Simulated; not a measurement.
# Bands by layer and vacuum level of TiN(100) with 1 of 4 top-layer N replaced by F

Aim: the bands that angle-resolved photoemission would see on TiN(100) with 1 of 4 top-layer N replaced by F, and the vacuum level.

Main program and level: unnamed code; DFT, PBE, plane-wave PAW, default files, scalar-relativistic.

## 1. Starting point

The cell holds 32 atoms: 1 F, 16 Ti and 15 N. Its edges and angles: a = 5.999 Å, b = 5.999 Å, c = 20.363 Å, α = 90.0°, β = 90.0°, γ = 90.0°. It derives from TiN. How the cell was made: substituted face; site: N; replaced by F; 1 of 4 top-layer sites; top-layer sites changed, of 4: 1. Regions: L1, 8 atoms (1 F, 4 Ti and 3 N); L2, 8 atoms (4 Ti and 4 N); L3, 8 atoms (4 N and 4 Ti); rest, 8 atoms (4 Ti and 4 N). Vacuum lies along c.

Coordinates:

```xyz
32
Lattice="5.9991 0.0000 0.0000 0.0000 5.9991 0.0000 0.0000 0.0000 20.3630" Properties=species:S:1:pos:R:3
F     0.0000    0.0000   13.3630
Ti    1.4998    1.4998   13.3630
N     0.0000    2.9995   13.3630
Ti    1.4998    4.4993   13.3630
N     2.9995    0.0000   13.3630
Ti    4.4993    1.4998   13.3630
N     2.9995    2.9995   13.3630
Ti    4.4993    4.4993   13.3630
Ti    0.0000    0.0000   11.2420
N     1.4998    1.4998   11.2420
Ti    0.0000    2.9995   11.2420
N     1.4998    4.4993   11.2420
Ti    2.9995    0.0000   11.2420
N     4.4993    1.4998   11.2420
Ti    2.9995    2.9995   11.2420
N     4.4993    4.4993   11.2420
N     0.0000    0.0000    9.1210
Ti    1.4998    1.4998    9.1210
N     0.0000    2.9995    9.1210
Ti    1.4998    4.4993    9.1210
N     2.9995    0.0000    9.1210
Ti    4.4993    1.4998    9.1210
N     2.9995    2.9995    9.1210
Ti    4.4993    4.4993    9.1210
Ti    0.0000    0.0000    7.0000
N     1.4998    1.4998    7.0000
Ti    0.0000    2.9995    7.0000
N     1.4998    4.4993    7.0000
Ti    2.9995    0.0000    7.0000
N     4.4993    1.4998    7.0000
Ti    2.9995    2.9995    7.0000
N     4.4993    4.4993    7.0000
```

## 2. Relaxing the atoms

The cut or typed positions aren't at rest, and spectra shift with geometry, so the relaxation comes first. 16 atoms are held to stand for the bulk. A dipole correction cancels the field between unlike faces.

input.yaml reads:

```yaml
crystal:
  lattice:
    - [5.9990939316, 0.0, 0.0]
    - [0.0, 5.9990939316, 0.0]
    - [0.0, 0.0, 20.363]
  atoms:
    - { symbol: F, position: [0.0, 0.0, 0.656239257] }
    - { symbol: Ti, position: [0.25, 0.25, 0.656239257], spin: -0.6 }
    - { symbol: "N", position: [0.0, 0.5, 0.656239257] }
    - { symbol: Ti, position: [0.25, 0.75, 0.656239257], spin: -0.6 }
    - { symbol: "N", position: [0.5, 0.0, 0.656239257] }
    - { symbol: Ti, position: [0.75, 0.25, 0.656239257], spin: -0.6 }
    - { symbol: "N", position: [0.5, 0.5, 0.656239257] }
    - { symbol: Ti, position: [0.75, 0.75, 0.656239257], spin: -0.6 }
    - { symbol: Ti, position: [0.0, 0.0, 0.552079752], spin: 0.6 }
    - { symbol: "N", position: [0.25, 0.25, 0.552079752] }
    - { symbol: Ti, position: [0.0, 0.5, 0.552079752], spin: 0.6 }
    - { symbol: "N", position: [0.25, 0.75, 0.552079752] }
    - { symbol: Ti, position: [0.5, 0.0, 0.552079752], spin: 0.6 }
    - { symbol: "N", position: [0.75, 0.25, 0.552079752] }
    - { symbol: Ti, position: [0.5, 0.5, 0.552079752], spin: 0.6 }
    - { symbol: "N", position: [0.75, 0.75, 0.552079752] }
    - { symbol: "N", position: [0.0, 0.0, 0.447920248] }
    - { symbol: Ti, position: [0.25, 0.25, 0.447920248], spin: -0.6 }
    - { symbol: "N", position: [0.0, 0.5, 0.447920248] }
    - { symbol: Ti, position: [0.25, 0.75, 0.447920248], spin: -0.6 }
    - { symbol: "N", position: [0.5, 0.0, 0.447920248] }
    - { symbol: Ti, position: [0.75, 0.25, 0.447920248], spin: -0.6 }
    - { symbol: "N", position: [0.5, 0.5, 0.447920248] }
    - { symbol: Ti, position: [0.75, 0.75, 0.447920248], spin: -0.6 }
    - { symbol: Ti, position: [0.0, 0.0, 0.343760743], spin: 0.6 }
    - { symbol: "N", position: [0.25, 0.25, 0.343760743] }
    - { symbol: Ti, position: [0.0, 0.5, 0.343760743], spin: 0.6 }
    - { symbol: "N", position: [0.25, 0.75, 0.343760743] }
    - { symbol: Ti, position: [0.5, 0.0, 0.343760743], spin: 0.6 }
    - { symbol: "N", position: [0.75, 0.25, 0.343760743] }
    - { symbol: Ti, position: [0.5, 0.5, 0.343760743], spin: 0.6 }
    - { symbol: "N", position: [0.75, 0.75, 0.343760743] }
magnetization:
  spin_polarized: true
kpoints:
  mp_grid: { grid: [6, 6, 1] }
scf:
  occupations: { method: fermi_dirac, width: 0.05 }
  n_extra_bands: 23
hamiltonian:
  xc: pbe
  pseudopotentials: { kind: paw }
output:
  forces: true
  write_potential: true
  volumetric_format: []
efield:
  axis: 3
  dipole_correction: true
relax:
  f_tol: 0.03
  max_steps: 45
  constraints:
    - { sites: [24, 25, 26, 27, 28, 29, 30, 31, 16, 17, 18, 19, 20, 21, 22, 23] }
```

Run with:

```sh
$ dft run input.yaml --threads 4 --pin off --max-ram 8192MiB --backend cpu --events-out ev --progress --plain --runs-dir out
```

Numbers of over 12 decimals in the logs are rounded to 6 here.

What it wrote:

```text
scf.n_extra_bands = 23 over 137 filled bands (N_el = 274.0): the run solves 160 bands
Engine: dft, x86_64-unknown-linux-gnu
Pseudopotentials: kind: paw
Pseudopotential: F, paw, valence charge 7, recommended cutoff 420 eV (normal), F.paw
Pseudopotential: Ti, paw, valence charge 12, recommended cutoff 420 eV (normal), Ti.paw
Pseudopotential: N, paw, valence charge 5, recommended cutoff 420 eV (normal), N.paw
Functional definition: PBE
  parameter kappa = 0.804
  parameter beta = 0.066725
  exchange = pbe_x(kappa = kappa, mu = beta*pi^2/3)
  correlation = pbe_c(beta = beta)
Crystal: 32 atoms, lattice volume = 732.847 Å³
Basis set: ecut = 420 eV, 14329 PW (Γ), exchange–correlation on 90×90×288 points (8 copies of the dense FFT grid, shifted against one another)
Bands: 160, of which v1, the nominal top of the filled ones, is band 137 counted from 1 (136 counted from 0)
Symmetry: 8 space group operations
k-points: 10 of 36
Non-local potential: F, projectors of the file, l = 0: 2, l = 1: 2, l = 2: 1
Non-local potential: Ti, projectors of the file, l = 0: 3, l = 1: 2, l = 2: 3, l = 3: 1
Non-local potential: N, projectors of the file, l = 0: 2, l = 1: 2, l = 2: 1
PAW form: soft (Blöchl's): semilocal exchange-correlation on the pseudo side does not see the compensation charge
PAW one-centre angular grid: F, 110 points (default); XC on 64 Gauss nodes
PAW one-centre angular grid: Ti, 590 points (default); XC on 64 Gauss nodes
PAW one-centre angular grid: N, 110 points (default); XC on 64 Gauss nodes
Initial density: superposition of atomic densities (neutral atoms: chi_scale 0, normalization atom)
Starting moments: Σ|m| = 9.6 μB on 16 of 32 sites
Initial wavefunctions: pseudopotential atomic-orbital guess
Functional: x = pbe(κ = 0.804, μ = 0.219515), c = pbe(β = 0.066725)
SCF iter   1: F=—  HF=-46657.012902 eV  |F-HF|=—  |Δ(HF+E_count)|=         —  Δρ=6.64e-2 (↑6.64e-2 ↓6.64e-2)  dr2=2.11e2  dr2_m=1.18e0  M=-0.114 μB ∫|m|=3.689 μB  β_m=0.30  ethr=3.10e-3  p=-0.000 e·Å  D=-4.95e-8 V/Å  ΔV_dip=0.00 eV  dr2_dipole=3.23e0  V_vac-E_F(+/−)=7.63/7.63 eV  ⟨swp⟩=7.7  Hψ=14561  notcnv=0  defer=6
Mixer restart at iter 1: flushing history
efield: sawtooth ramp at fractional position 0.9500 (placed from the atoms, in the widest stretch of the axis that holds none; the zero of the levels goes with the place), width 0.1000; the density the first Hamiltonian is built on has a dipole p = -0.000 e·Å; the dipole correction subtracts the counter field D = -4.95e-8 V/Å, which shifts the + side's vacuum level by +0.00 eV against the − side's; the planar-averaged density in the ramp window peaks in size at 1.5e-5 e/Å³
preconditioner: auto → LDOS  [metal: Δε(μ)=0.004 eV  Ē_g=10.083 eV  σ=0.050 eV  W_gap=0.02  n_scr=138 (ndim 8)  ℏωp=16.5 eV  f_vac=0.489  D(μ)=14.96/eV (n_scr^D=84)]
spin=Collinear: LDOS preconditioning applied to the charge; magnetization (m = ρ↑ − ρ↓) channel mixes plain (no charge-response kernel on spin).
SCF iter   2: F=—  HF=-46621.292767 eV  |F-HF|=—  |Δ(HF+E_count)|=    3.57e1  Δρ=3.47e-2 (↑3.47e-2 ↓3.47e-2)  dr2=6.31e1  dr2_m=6.13e-1  M=-0.165 μB ∫|m|=3.522 μB  β_m=0.46  ethr=3.10e-3  p=0.049 e·Å  D=1.20e-2 V/Å  ΔV_dip=-0.24 eV  dr2_dipole=1.38e0  V_vac-E_F(+/−)=4.97/5.21 eV  ⟨swp⟩=7.3  Hψ=8694  notcnv=0  defer=58
density mixer auto → msr1: a metal under ldos (density of states about μ 1.43 of a free-electron gas's, 138 screened modes)
SCF iter   3: F=—  HF=-46607.670759 eV  |F-HF|=—  |Δ(HF+E_count)|=    1.36e1  Δρ=1.00e-2 (↑1.00e-2 ↓9.86e-3)  dr2=5.59e0  dr2_m=1.46e-1  M=-0.199 μB ∫|m|=2.642 μB  β_m=0.55  ethr=3.10e-3  p=0.110 e·Å  D=2.71e-2 V/Å  ΔV_dip=-0.55 eV  dr2_dipole=2.32e0  V_vac-E_F(+/−)=1.79/2.34 eV  ⟨swp⟩=10.1  Hψ=11107  notcnv=0  defer=27
SCF iter   4: F=—  HF=-46607.629226 eV  |F-HF|=—  |Δ(HF+E_count)|=   4.15e-2  Δρ=5.28e-3 (↑5.28e-3 ↓4.99e-3)  dr2=4.40e-1  dr2_m=7.70e-2  M=-0.318 μB ∫|m|=2.268 μB  β_m=0.74  ethr=2.04e-3  p=0.017 e·Å  D=4.18e-3 V/Å  ΔV_dip=-0.09 eV  dr2_dipole=1.01e-1  V_vac-E_F(+/−)=2.56/2.65 eV  ⟨swp⟩=5.8  Hψ=5131  notcnv=0  defer=19
SCF iter   5: F=—  HF=-46607.748475 eV  |F-HF|=—  |Δ(HF+E_count)|=   1.19e-1  Δρ=2.08e-3 (↑1.88e-3 ↓2.08e-3)  dr2=1.60e-1  dr2_m=1.81e-2  M=-0.420 μB ∫|m|=1.557 μB  β_m=0.74  ethr=1.61e-4  p=-0.025 e·Å  D=-6.06e-3 V/Å  ΔV_dip=0.12 eV  dr2_dipole=7.18e-2  V_vac-E_F(+/−)=2.67/2.55 eV  ⟨swp⟩=8.2  Hψ=6906  notcnv=0  defer=23
SCF iter   6: F=—  HF=-46607.786730 eV  |F-HF|=—  |Δ(HF+E_count)|=         —  Δρ=1.56e-3 (↑1.55e-3 ↓1.56e-3)  dr2=3.89e-2  dr2_m=1.47e-2  M=-0.505 μB ∫|m|=0.918 μB  β_m=0.74  ethr=5.82e-5  p=-0.053 e·Å  D=-1.31e-2 V/Å  ΔV_dip=0.27 eV  dr2_dipole=1.87e-2  V_vac-E_F(+/−)=2.82/2.55 eV  ⟨swp⟩=4.7  Hψ=5933  notcnv=0  defer=16
SCF iter   7: F=—  HF=-46607.783891 eV  |F-HF|=—  |Δ(HF+E_count)|=   2.84e-3  Δρ=6.95e-4 (↑6.67e-4 ↓6.95e-4)  dr2=5.92e-3  dr2_m=2.84e-3  M=-0.530 μB ∫|m|=0.712 μB  β_m=0.87  ethr=1.42e-5  p=-0.069 e·Å  D=-1.71e-2 V/Å  ΔV_dip=0.35 eV  dr2_dipole=3.73e-3  V_vac-E_F(+/−)=2.93/2.58 eV  ⟨swp⟩=3.4  Hψ=4754  notcnv=0  defer=16
SCF iter   8: F=—  HF=-46607.784525 eV  |F-HF|=—  |Δ(HF+E_count)|=   6.34e-4  Δρ=1.92e-4 (↑1.75e-4 ↓1.92e-4)  dr2=3.20e-4  dr2_m=1.76e-4  M=-0.522 μB ∫|m|=0.604 μB  β_m=0.90  ethr=2.16e-6  p=-0.084 e·Å  D=-2.08e-2 V/Å  ΔV_dip=0.42 eV  dr2_dipole=1.42e-4  V_vac-E_F(+/−)=3.01/2.59 eV  ⟨swp⟩=5.0  Hψ=6822  notcnv=0  defer=11
SCF iter   9: F=—  HF=-46607.784774 eV  |F-HF|=—  |Δ(HF+E_count)|=   2.49e-4  Δρ=1.30e-4 (↑1.30e-4 ↓1.23e-4)  dr2=1.80e-4  dr2_m=7.24e-5  M=-0.496 μB ∫|m|=0.572 μB  β_m=0.90  ethr=1.17e-7  p=-0.089 e·Å  D=-2.19e-2 V/Å  ΔV_dip=0.45 eV  dr2_dipole=3.15e-7  V_vac-E_F(+/−)=3.03/2.58 eV  ⟨swp⟩=4.9  Hψ=7327  notcnv=0  defer=5
SCF iter  10: F=—  HF=-46607.784914 eV  |F-HF|=—  |Δ(HF+E_count)|=   1.40e-4  Δρ=1.00e-4 (↑9.37e-5 ↓1.00e-4)  dr2=6.25e-5  dr2_m=5.21e-5  M=-0.465 μB ∫|m|=0.539 μB  β_m=0.95  ethr=6.57e-8  p=-0.091 e·Å  D=-2.24e-2 V/Å  ΔV_dip=0.46 eV  dr2_dipole=2.43e-6  V_vac-E_F(+/−)=3.03/2.58 eV  ⟨swp⟩=3.8  Hψ=6368  notcnv=0  defer=2
SCF iter  11: F=—  HF=-46607.785039 eV  |F-HF|=—  |Δ(HF+E_count)|=   1.25e-4  Δρ=8.46e-5 (↑7.89e-5 ↓8.46e-5)  dr2=2.83e-5  dr2_m=4.04e-5  M=-0.429 μB ∫|m|=0.498 μB  β_m=0.98  ethr=2.28e-8  p=-0.091 e·Å  D=-2.25e-2 V/Å  ΔV_dip=0.46 eV  dr2_dipole=9.56e-6  V_vac-E_F(+/−)=3.04/2.58 eV  ⟨swp⟩=4.2  Hψ=6831  notcnv=0  defer=1
[...]
SCF 9 converged in 10 iterations: F = -46610.107774 eV  dr2 = 9.33e-9
relax step   9: F+E_penalty+E_count = -46610.10777433 eV  Δ(F+E_penalty+E_count) = -8.696e-3 eV  max|allowed force component| = 2.124e-2 eV/Å  Δτ_max = 0.0332 Å  (10 SCF iters, accepted)
NSCF: frozen V_eff on 10 k-points
the band table was solved once a step of the walk had ended and its energy, with any forces and stress, was formed, with the checks that follow a solve (14818 applications of the Hamiltonian). They found nothing against the state; the energy, forces and stress were not computed again (output.eigenvalues in the input reference)
WARN: The output density's exchange-correlation potential varies sharply where the density is thin. Do not read a vacuum level from v_tot or v_xc, or from such a field of the output density. On a cell that repeats whose density bears no net charge and no dipole along the vacuum's axis use v_es (v_loc + v_h of the components); under efield.dipole_correction with no amplitude use v_es + v_field, which holds any externa [...]
SCF converged after 10 iterations
Magnetization: -0.0001 μB (137.0000 up, 137.0000 down)
Absolute magnetization: 0.0001 μB (∫|ρ↑−ρ↓|, with the PAW one-centre terms)
Spin contamination: 0.0000 ħ² per cell (⟨S²⟩ above its minimum at these occupations)
Per-site moments (μB) at R_I (Å): [(-1.5626387754991218e-6, 1.002130), (-2.828696741746574e-6, 0.831845), (7.362601529523229e-7, 0.879034), (-2.8286967417013997e-6, 0.831845), (7.362601528176099e-7, 0.879034), (-2.8286967417256443e-6, 0.831845), (2.3779665919522654e-7, 0.838974), (-2.8286967417419933e-6, 0.831845), (-7.942125576300822e-6, 0.814119), (1.7756758666821328e-7, 0.831845), (-5.277206657084689e-7, 0.874920) [...]
Free energy (F): -46610.107774 eV
Harris-Foulkes:  -46610.107774 eV  (|F-HF|=2.34e-8)
Internal energy: -46609.939305 eV  (E = F + TS)
E sigma→0 (E₀):  -46610.023540 eV
Entropy (-TS):   -0.168469 eV (-5.265 meV/atom)
Fermi energy:    5.581343 eV
Dipole field:    D = -0.027151 V/Å  (p = -0.109960 e·Å, saw-weighted, corrected)
Work function:   Φ+ = 2.9867 eV   Φ− = 2.4334 eV
Levels:          The Fermi level and band energies are counted from a zero that moves with the ramp; work functions are not
Vacuum region:   at the solve's end the planar-averaged density reaches 2.65e-5 e/Å³ inside the ramp window [0.9009, 0.0991] (bound 1e-5 e/Å³)
--- Per-component energies (eV) ---
  E_band       = -4593.155287
  E_kinetic    = 6544.707636
  E_local      = -234021.620767  (includes V_loc(G=0)·N_el)
  E_nonlocal   = 858.514125
  E_hartree    = 114160.292475
  E_xc         = -2560.801203
  E_vxc        = -3227.210705  (∫ρ·V_xc dr)
  E_paw        = -18859.104090  (= ΣΔE_a)
  E_vpaw       = -3068.414260  (= ΣTr[D̂ρ^β])
  E_aug_tail   = 0.005097  (compensation charges beyond the density's cutoff)
  E_efield     = 0.001493  (sawtooth field / dipole correction)
  E_vefield    = 0.264875  (∫n·V_field dr)
  E_ewald      = 87268.065930
  E_smearing   = -0.168469  (= −TS)
  E_closure    = 0.000000  (closes the sum)
  Σ components = -46610.107774   (vs F -46610.107774, Δ=0.00e0)
--- Forces (eV/Å), atoms counted from 1 ---
  atom   1  F      0.00000000    -0.00000000     0.02123949
  atom   2  Ti     0.00740430     0.00740430    -0.01698597
  atom   3  N      0.00000000    -0.00000000     0.00786361
  atom   4  Ti     0.00740430    -0.00740430    -0.01698597
  atom   5  N     -0.00000000     0.00000000     0.00786361
  atom   6  Ti    -0.00740430     0.00740430    -0.01698597
  atom   7  N     -0.00000000     0.00000000    -0.00594005
  atom   8  Ti    -0.00740430    -0.00740430    -0.01698597
  atom   9  Ti     0.00000000     0.00000000     0.01773526
  atom  10  N     -0.00283766    -0.00283766     0.00343055
  atom  11  Ti    -0.00000000    -0.00000000     0.01151564
  atom  12  N     -0.00283766     0.00283766     0.00343055
  atom  13  Ti     0.00000000     0.00000000     0.01151564
  atom  14  N      0.00283766    -0.00283766     0.00343055
  atom  15  Ti     0.00000000     0.00000000     0.01859174
  atom  16  N      0.00283766     0.00283766     0.00343055
  atom  17  N     -0.00000000     0.00000000    -0.99698909
  atom  18  Ti    -0.01146668    -0.01146668     0.17534555
  atom  19  N     -0.00000000     0.00000000    -0.79150221
  atom  20  Ti    -0.01146668     0.01146668     0.17534555
  atom  21  N     -0.00000000    -0.00000000    -0.79150221
  atom  22  Ti     0.01146668    -0.01146668     0.17534555
  atom  23  N     -0.00000000    -0.00000000    -0.93955622
  atom  24  Ti     0.01146668     0.01146668     0.17534555
  atom  25  Ti     0.00000000    -0.00000000     2.03068789
  atom  26  N      0.06456643     0.06456643    -1.22320491
  atom  27  Ti     0.00000000     0.00000000     1.89743973
  atom  28  N      0.06456643    -0.06456643    -1.22320491
  atom  29  Ti     0.00000000    -0.00000000     1.89743973
  atom  30  N     -0.06456643     0.06456643    -1.22320491
  atom  31  Ti     0.00000000     0.00000000     1.84931283
  atom  32  N     -0.06456643    -0.06456643    -1.22320491
  max |Σ_I F_I| component: 5.63e-5 eV/Å
--- Band table (eV; the first three rows and the last of 20) ---
  k-point 0 ↑: bands = [... 133 lower, 4.8716, 5.2027, 5.2283, 5.2283, 5.5434, 5.5434, 5.5708, 6.3172, ... 19 higher]
  k-point 1 ↑: bands = [... 133 lower, 5.0292, 5.0943, 5.2838, 5.3497, 5.5357, 5.5646, 5.6400, 6.0421, ... 19 higher]
  k-point 2 ↑: bands = [... 133 lower, 5.1222, 5.2960, 5.3885, 5.5093, 5.5679, 5.6408, 5.7161, 5.7406, ... 19 higher]
  k-point 9 ↓: bands = [... 133 lower, 5.6485, 5.7593, 5.7792, 5.7792, 5.9060, 5.9060, 6.1724, 6.2367, ... 19 higher]
--- Relaxed structure (9 steps of the walk, 8 accepted, 0 SCFs on fresh bases) ---
  F+E_penalty+E_count = -46610.10777433 eV   max|allowed force component| = 2.124e-2 eV/Å
  atoms:
    - { symbol: F, position: [2.9917242590674684e-17, 0, 0.701604] }
    - { symbol: Ti, position: [0.260833, 0.260833, 0.652371] }
    - { symbol: N, position: [3.4236171698607108e-18, 0.500000, 0.661431] }
    - { symbol: Ti, position: [0.260833, 0.739167, 0.652371] }
    - { symbol: N, position: [0.500000, 0, 0.661431] }
    - { symbol: Ti, position: [0.739167, 0.260833, 0.652371] }
    - { symbol: N, position: [0.500000, 0.500000, 0.659215] }
    - { symbol: Ti, position: [0.739167, 0.739167, 0.652371] }
    - { symbol: Ti, position: [-4.773012341974179e-18, 0, 0.544842] }
    - { symbol: N, position: [0.248990, 0.248990, 0.553462] }
    - { symbol: Ti, position: [8.637630839726445e-19, 0.500000, 0.553390] }
    - { symbol: N, position: [0.248990, 0.751010, 0.553462] }
    - { symbol: Ti, position: [0.500000, 0, 0.553390] }
    - { symbol: N, position: [0.751010, 0.248990, 0.553462] }
    - { symbol: Ti, position: [0.500000, 0.500000, 0.551273] }
    - { symbol: N, position: [0.751010, 0.751010, 0.553462] }
    - { symbol: N, position: [0.0, 0.0, 0.447920248] }
    - { symbol: Ti, position: [0.250000, 0.250000, 0.447920248] }
    - { symbol: N, position: [0.0, 0.500000, 0.447920248] }
    - { symbol: Ti, position: [0.250000, 0.750000, 0.447920248] }
    - { symbol: N, position: [0.500000, 0.0, 0.447920248] }
    - { symbol: Ti, position: [0.750000, 0.250000, 0.447920248] }
    - { symbol: N, position: [0.500000, 0.500000, 0.447920248] }
    - { symbol: Ti, position: [0.750000, 0.750000, 0.447920248] }
    - { symbol: Ti, position: [0.0, 0.0, 0.343760743] }
    - { symbol: N, position: [0.250000, 0.250000, 0.343760743] }
    - { symbol: Ti, position: [0.0, 0.500000, 0.343760743] }
    - { symbol: N, position: [0.250000, 0.750000, 0.343760743] }
    - { symbol: Ti, position: [0.500000, 0.0, 0.343760743] }
    - { symbol: N, position: [0.750000, 0.250000, 0.343760743] }
    - { symbol: Ti, position: [0.500000, 0.500000, 0.343760743] }
    - { symbol: N, position: [0.750000, 0.750000, 0.343760743] }
```

Run time: 11 min. Hardware: 4 threads of Intel Xeon at 2.80GHz (Skylake/Cascade Lake), shared host; peak memory 3.3 GiB; 41 min of CPU time.

Relaxation path:

| step | energy less that of the first step (eV) | largest force component (eV/Å) |
| --- | --- | --- |
| 1 | 0.0000 | 2.0164 |
| 2 | -1.5620 | 1.7179 |
| 3 | -1.8875 | 1.3821 |
| 4 | -2.1746 | 0.4188 |
| 5 | -2.2162 | 0.2530 |
| 6 | -2.2791 | 0.1751 |
| 7 | -2.3135 | 0.3501 |
| 8 | -2.3061 | 0.4971 |
| 9 | -2.3222 | 0.0212 |

Relaxation step 8 was tried and not accepted.

The run keeps the 8 symmetry operations that it works with, so distortions that break them were not tested.

The atoms that moved most (Å):

| atom | dx | dy | dz | length |
| --- | --- | --- | --- | --- |
| F1 | 0.000 | 0.000 | 0.924 | 0.924 |
| Ti9 | 0.000 | 0.000 | -0.147 | 0.147 |
| Ti8 | -0.065 | -0.065 | -0.079 | 0.121 |
| Ti6 | -0.065 | 0.065 | -0.079 | 0.121 |
| Ti4 | 0.065 | -0.065 | -0.079 | 0.121 |
| Ti2 | 0.065 | 0.065 | -0.079 | 0.121 |
| N5 | 0.000 | 0.000 | 0.106 | 0.106 |
| N3 | 0.000 | 0.000 | 0.106 | 0.106 |

Final coordinates:

```xyz
32
Lattice="5.9991 0.0000 0.0000 0.0000 5.9991 0.0000 0.0000 0.0000 20.3630" Properties=species:S:1:pos:R:3
F     0.0000    0.0000   14.2868
Ti    1.5648    1.5648   13.2842
N     0.0000    2.9995   13.4687
Ti    1.5648    4.4343   13.2842
N     2.9995    0.0000   13.4687
Ti    4.4343    1.5648   13.2842
N     2.9995    2.9995   13.4236
Ti    4.4343    4.4343   13.2842
Ti    0.0000    0.0000   11.0946
N     1.4937    1.4937   11.2701
Ti    0.0000    2.9995   11.2687
N     1.4937    4.5054   11.2701
Ti    2.9995    0.0000   11.2687
N     4.5054    1.4937   11.2701
Ti    2.9995    2.9995   11.2256
N     4.5054    4.5054   11.2701
N     0.0000    0.0000    9.1210
Ti    1.4998    1.4998    9.1210
N     0.0000    2.9995    9.1210
Ti    1.4998    4.4993    9.1210
N     2.9995    0.0000    9.1210
Ti    4.4993    1.4998    9.1210
N     2.9995    2.9995    9.1210
Ti    4.4993    4.4993    9.1210
Ti    0.0000    0.0000    7.0000
N     1.4998    1.4998    7.0000
Ti    0.0000    2.9995    7.0000
N     1.4998    4.4993    7.0000
Ti    2.9995    0.0000    7.0000
N     4.4993    1.4998    7.0000
Ti    2.9995    2.9995    7.0000
N     4.4993    4.4993    7.0000
```

Numbers from this step:

```yaml
free_energy: -46610.1078 eV
energy_at_zero_smearing: -46610.0235 eV
smearing_term_ts: 0.1685 eV
fermi_energy: 5.581 eV
symmetry_operations: 8
work_function_upper_face: 2.987 eV
work_function_lower_face: 2.431 eV
```

The relaxation ends 73 meV an atom lower, with a largest force component of 0.021 eV/Å on the free atoms. No moment survives the cycle: this start ends non-magnetic.

[end of part 1 of 3]

[Logs are printed without paths, hosts, clocks, repeated set-up lines and the standing remarks that a program may print on its own settings, such as how far it seeks lower states.]

[Hosts, paths, dates, database ids (printed as entryN), source tags and the programs' standing remarks are cut or masked in the printed files.]

[Maps of the electrostatic potential energy from the program leave out the sawtooth potential of an applied field or a dipole correction, so their vacuum need not be flat; work functions include it.]
